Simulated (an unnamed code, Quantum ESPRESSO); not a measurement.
# Evanescent states of CaTiO3, cubic perovskite type, lattice constant set to 3.831 Å, part 3 of 4

How good a tunnel barrier is CaTiO3, cubic perovskite type, lattice constant set to 3.831 Å?

Quantum ESPRESSO 7.5; plane-wave DFT, LDA, PseudoDojo norm-conserving pseudopotentials; cross-check by the unnamed code with PAW datasets.

So far. Step 2 (Ground state): The run needed 13 iterations to bring the estimated error under 1e-09 Ry.

**3. Complex bands with pwcond.x (continued)**

Level of this step: complex band structure by pwcond; plane-wave DFT, LDA, PseudoDojo norm-conserving pseudopotentials (Quantum ESPRESSO).

K across = (1/2, 0) in the cell's reciprocal vectors; values within 0.0025 1/Å of each other count once, columns are sorted by size at each energy, a dash where no further value was kept. Table of Im kz of the slowest decaying states by energy, zero at the highest filled level of the SCF mesh:

```
energy (eV)  decay 1 (Å⁻¹)  decay 2 (Å⁻¹)  decay 3 (Å⁻¹)
      -2.04          0.032          0.142          0.499
      -1.87          0.036          0.407          0.552
      -1.70          0.263          0.294          0.593
      -1.53          0.396          0.626           1.07
      -1.36          0.464          0.652           1.04
      -1.02          0.558          0.693          0.998
      -0.85          0.592          0.708          0.973
      -0.68          0.072          0.621          0.721
      -0.51          0.137          0.644          0.732
      -0.34          0.175          0.199          0.664
      -0.17          0.202          0.235          0.677
       0.00          0.162          0.224          0.258
       0.17          0.241          0.274          0.294
       0.34          0.256          0.283          0.415
       0.68          0.279          0.287          0.553
       0.85          0.283          0.287          0.561
       1.02          0.274          0.295          0.566
       1.19          0.262            0.3          0.568
       1.36          0.245          0.305          0.568
       1.53          0.223          0.309          0.566
       1.70          0.193          0.312          0.563
       1.87          0.151          0.313          0.557
       2.04           0.08          0.314           0.55
       2.21          0.314          0.542          0.749
       2.55          0.311          0.518          0.736
       2.72          0.308          0.504          0.729
       2.89          0.304          0.486          0.722
       3.06          0.298          0.466          0.714
       3.23          0.292          0.442          0.706
       3.40          0.284          0.413          0.698
       3.57          0.275          0.376          0.691
       3.74          0.264          0.327          0.689
       3.91          0.248          0.711          0.815
       4.25          0.166          0.214          0.227
       4.42          0.188          0.228          0.341
       4.59          0.154          0.178          0.274
       4.76          0.101          0.256          0.311
       4.93          0.305          0.342          0.371
```

K across = (1/2, 1/2) in the cell's reciprocal vectors; values within 0.0025 1/Å of each other count once, columns are sorted by size at each energy, a dash where no further value was kept. Im kz of the slowest decaying states against energy, zero at the highest filled level of the SCF mesh:

```
energy (eV)  decay 1 (Å⁻¹)  decay 2 (Å⁻¹)  decay 3 (Å⁻¹)
      -2.04          0.029          0.702            1.1
      -1.70          0.033          0.722           1.11
      -1.36          0.156          0.739           1.11
      -1.02          0.212          0.753           1.10
      -0.68           0.25          0.763          0.998
      -0.34          0.278          0.772          0.866
       0.00            0.3          0.655          0.778
       0.34          0.254          0.317          0.782
       0.68          0.329          0.357          0.619
       1.02          0.339          0.432           0.77
       1.36          0.346          0.493          0.784
       1.53          0.348          0.519          0.783
       1.87           0.35          0.564           0.78
       2.21           0.35            0.6          0.775
       2.55          0.348          0.627          0.769
       2.89          0.343          0.642          0.761
       3.23          0.335          0.647          0.752
       3.57          0.324           0.57          0.643
       3.91          0.306           0.31          0.631
       4.25          0.292          0.538          0.613
       4.59          0.268           0.32          0.593
       4.93          0.166          0.238          0.576
```

K across = (1/4, 0) in the cell's reciprocal vectors; values within 0.0025 1/Å of each other count once, columns are sorted by size at each energy, a dash where no further value was kept. Table of Im kz of the slowest decaying states by energy, zero at the highest filled level of the SCF mesh:

```
energy (eV)  decay 1 (Å⁻¹)  decay 2 (Å⁻¹)  decay 3 (Å⁻¹)
      -2.04          0.339           0.79          0.947
      -1.87          0.011          0.287          0.736
      -1.53          0.329           0.42          0.646
      -1.36          0.418          0.507          0.555
      -1.02          0.521          0.562           0.66
      -0.85          0.421          0.614          0.691
      -0.68          0.216          0.654          0.715
      -0.34          0.153          0.165          0.375
      -0.17          0.185          0.214          0.405
       0.00          0.209          0.242          0.425
       0.17          0.229          0.259           0.44
       0.34          0.245          0.268           0.45
       0.68          0.269          0.461          0.781
       0.85          0.266          0.279          0.463
       1.02          0.256          0.287          0.462
       1.36          0.223          0.299          0.455
       1.53          0.197          0.303          0.448
       1.87          0.106          0.309          0.428
       2.04          0.311          0.415          0.745
       2.21          0.312          0.398          0.734
       2.55          0.313           0.35          0.708
       2.72          0.314          0.693          0.725
       3.06          0.139          0.335          0.459
       3.23          0.115          0.256          0.357
       3.57          0.257          0.377          0.604
       3.74          0.248          0.378          0.581
       3.91          0.236          0.374          0.557
       4.25          0.151          0.167            0.2
       4.42          0.174          0.216          0.227
       4.76          0.066          0.277          0.296
       4.93          0.234          0.324          0.338
```

At one point across a stray real state inside the gap, an artefact of the basis, interrupts the stop band; the peak is read over the whole gap.

**4. Complex bands with pwcond.x, with nz1 = 3**

How much does a setting matter? One run is repeated with a change.

Contents of cbs.w.in:

```
&inputcond
  outdir = './out'
  prefixl = 'scf'
  band_file = 'cbs.w'
  ikind = 0
  ewind = 4.0
  epsproj = 1e-05
  nz1 = 3
  energy0 = 4.93
  denergy = -0.17
/
4
  0.00000000 0.00000000 1.00000000
  0.50000000 0.00000000 1.00000000
  0.50000000 0.50000000 1.00000000
  0.25000000 0.00000000 1.00000000
42
```

Run with:

```
$ OMP_NUM_THREADS=1 mpirun -n 2 pwcond.x -in cbs.w.in > cbs.w.out
```

Output:

```text
[banner, memory and clock lines left out]
Program PWCOND v.7.5 starts
[citation notice left out]

[...]
./out/scf.save/

     IMPORTANT: XC functional enforced from input :
     Exchange-correlation= PW
                           (   1   4   0   0   0   0   0)
     Any further DFT definition will be discarded
     Please, verify this is what you really want

     Check: negative core charge=   -0.000002
     Reading collected, re-writing distributed wavefunctions

===== INPUT FILE containing the left lead =====

     GEOMETRY:

     lattice parameter (alat)  =       7.2395  a.u.
     the volume                =     379.4312 (a.u.)^3
     the cross section         =      52.4110 (a.u.)^2
     l of the unit cell        =       1.0000 (alat)
     number of atoms/cell      =            5
     number of atomic types    =            3

     crystal axes: (cart. coord. in units of alat)
               a(1) = (  1.0000  0.0000  0.0000 )
               a(2) = (  0.0000  1.0000  0.0000 )
               a(3) = (  0.0000  0.0000  1.0000 )

   Cartesian axes

     site n.     atom                  positions (alat units)
          1        Ca     tau(  1)=(  0.0000  0.0000  1.0000  )
          2        O      tau(  2)=(  0.5000  0.5000  1.0000  )
          3        Ti     tau(  3)=(  0.5000  0.5000  0.5000  )
          4        O      tau(  4)=(  0.5000  0.0000  0.5000  )
          5        O      tau(  5)=(  0.0000  0.5000  0.5000  )

     nr1s                      =           45
     nr2s                      =           45
     nr3s                      =           45
     nr1sx                     =           45
     nr2sx                     =           45
     nr3sx                     =           45
     nr1                       =           45
     nr2                       =           45
     nr3                       =           45
     nr1x                      =           45
     nr2x                      =           45
     nr3x                      =           45

 _______________________________
  Radii of nonlocal spheres:

     type       ibeta     ang. mom.          radius (alat units)
       Ca         1         0                    0.1892
       Ca         2         0                    0.2003
       Ca         3         1                    0.1934
       Ca         4         1                    0.2017
       Ca         5         2                    0.2542
       Ca         6         2                    0.2569
       O          1         0                    0.1851
       O          2         0                    0.1865
       O          3         1                    0.1989
       O          4         1                    0.2003
       O          5         2                    0.1879
       Ti         1         0                    0.1837
       Ti         2         0                    0.1865
       Ti         3         1                    0.1782
       Ti         4         1                    0.1823
       Ti         5         2                    0.2279
       Ti         6         2                    0.2307
----- General information -----

----- Complex band structure calculation -----

     nrx                       =           45
     nry                       =           45
     nz1                       =            3

     energy0               =         4.9E+00
     denergy               =        -1.7E-01
     nenergy               =         42
     ecut2d                =         7.6E+01
     ewind                 =         4.0E+00
     epsproj               =         1.0E-05

     number of k_|| points=    4
                       cryst. coord.
        k(    1) = (   0.0000000   0.0000000), wk =   0.2500000
        k(    2) = (   0.5000000   0.0000000), wk =   0.2500000
        k(    3) = (   0.5000000   0.5000000), wk =   0.2500000
        k(    4) = (   0.2500000   0.0000000), wk =   0.2500000
----- Information about left lead -----

     nocros                   =           31
     noins                    =           44
     norb                     =          106
     norbf                    =          106
     nrz                      =           45

      iorb      type   ibeta   ang. mom.   m       position (alat)
        1        1       1        0        1   taunew(   1)=(  0.0000  0.0000  0.0000)
        2        1       2        0        1   taunew(   2)=(  0.0000  0.0000  0.0000)
[...]
106        2       5        2        5   taunew( 106)=(  0.5000  0.5000  1.0000)
 ngper, shell number =          317          44
 ngper, n2d =          317         114
---  E-Ef =    4.9300000  k =    0.0000000   0.0000000
---  ie =          1  ik =          1
 Nchannels of the left tip =            2
 Right moving states:
   k1(2pi/a)   k2(2pi/a)   E-Ef (eV)
   0.0263065  -0.0000000   4.9300000
   0.1722801  -0.0000000   4.9300000
 Left moving states:
   k1(2pi/a)   k2(2pi/a)   E-Ef (eV)
  -0.0263065  -0.0000000   4.9300000
  -0.1722801  -0.0000000   4.9300000

---  E-Ef =    4.7600000  k =    0.0000000   0.0000000
---  ie =          2  ik =          1
 Nchannels of the left tip =            2
 Right moving states:
   k1(2pi/a)   k2(2pi/a)   E-Ef (eV)
   0.1239481  -0.0000000   4.7600000
   0.1664819  -0.0000000   4.7600000
 Left moving states:
   k1(2pi/a)   k2(2pi/a)   E-Ef (eV)
  -0.1239481  -0.0000000   4.7600000
  -0.1664819  -0.0000000   4.7600000
[... further energies and points left out ...]
---  E-Ef =   -1.8700000  k =    0.2500000   0.0000000
---  ie =         41  ik =          4
 Nchannels of the left tip =            2
 Right moving states:
   k1(2pi/a)   k2(2pi/a)   E-Ef (eV)
  -0.0740418   0.0000000  -1.8700000
  -0.2708415  -0.0000000  -1.8700000
 Left moving states:
   k1(2pi/a)   k2(2pi/a)   E-Ef (eV)
   0.0740418   0.0000000  -1.8700000
   0.2708415   0.0000000  -1.8700000

---  E-Ef =   -2.0400000  k =    0.2500000   0.0000000
---  ie =         42  ik =          4
 Nchannels of the left tip =            3
 Right moving states:
   k1(2pi/a)   k2(2pi/a)   E-Ef (eV)
  -0.0281774   0.0000000  -2.0400000
  -0.1701424   0.0000000  -2.0400000
  -0.3324880  -0.0000000  -2.0400000
 Left moving states:
   k1(2pi/a)   k2(2pi/a)   E-Ef (eV)
   0.0281774   0.0000000  -2.0400000
   0.1701424   0.0000000  -2.0400000
   0.3324880   0.0000000  -2.0400000

[...]
```

Hardware: 2 MPI ranks of Intel Xeon 6975P-C (Granite Rapids), shared host.

The changed values were drawn from a wide range, not chosen for quality; the comparison shows what they did here together.

Beside the run it was changed from:

```
                                       quantity  this run  unchanged run  difference
peak of the smallest κ at the zone centre (Å⁻¹)     0.245          0.247     -0.0020
       peak of the smallest κ at (1/2, 0) (Å⁻¹)     0.284          0.283      0.0010
     peak of the smallest κ at (1/2, 1/2) (Å⁻¹)     0.349           0.35     -0.0010
```

The physical values in this table move by up to 0.81 %.

**5. Complex bands with pwcond.x, with kind = 1**

Another try, with an input changed as a hurried user might.

Contents of cbs.bad.in:

```
&inputcond
  outdir = './out'
  prefixl = 'scf'
  band_file = 'cbs.bad'
  ikind = 0
  ewind = 4.0
  epsproj = 1e-05
  nz1 = 7
  kind = 1
  energy0 = 4.93
  denergy = -0.17
/
4
  0.00000000 0.00000000 1.00000000
  0.50000000 0.00000000 1.00000000
  0.50000000 0.50000000 1.00000000
  0.25000000 0.00000000 1.00000000
42
```

Run with:

```
$ OMP_NUM_THREADS=1 mpirun -n 2 pwcond.x -in cbs.bad.in > cbs.bad.out
```

Output:

```text
[banner, memory and clock lines left out]
Program PWCOND v.7.5 starts

          URL

 %%%%%%%%%%%%%%%%%%%%%%%%%%%%%%%%%%%%%%%%%%%%%%%%%%%%%%%%%%%%%%%%%%%%%%%%%%%%%%
     Error in routine do_cond (5010):
     reading inputcond namelist
 %%%%%%%%%%%%%%%%%%%%%%%%%%%%%%%%%%%%%%%%%%%%%%%%%%%%%%%%%%%%%%%%%%%%%%%%%%%%%%

     stopping ...
[the rest left out]
```

The program refused the input before any cycle.

A key was misspelt on purpose.

The message: “do_cond (5010): reading inputcond namelist”. The namelist reader stops at a key that the namelist doesn't hold; the line has to be put right or, where the proper key already stands in the input, deleted.

[end of part 3 of 4]

[Logs are printed without paths, hosts, clocks, repeated set-up lines and the standing remarks that a program may print on its own settings, such as how far it seeks lower states.]

[Hosts, paths, dates, database ids (printed as entryN), source tags and the programs' standing remarks are cut or masked in the printed files.]

[Maps of the electrostatic potential energy from the unnamed code leave out the sawtooth potential of an applied field or a dipole correction, so their vacuum need not be flat; planar profiles and work functions include it.]
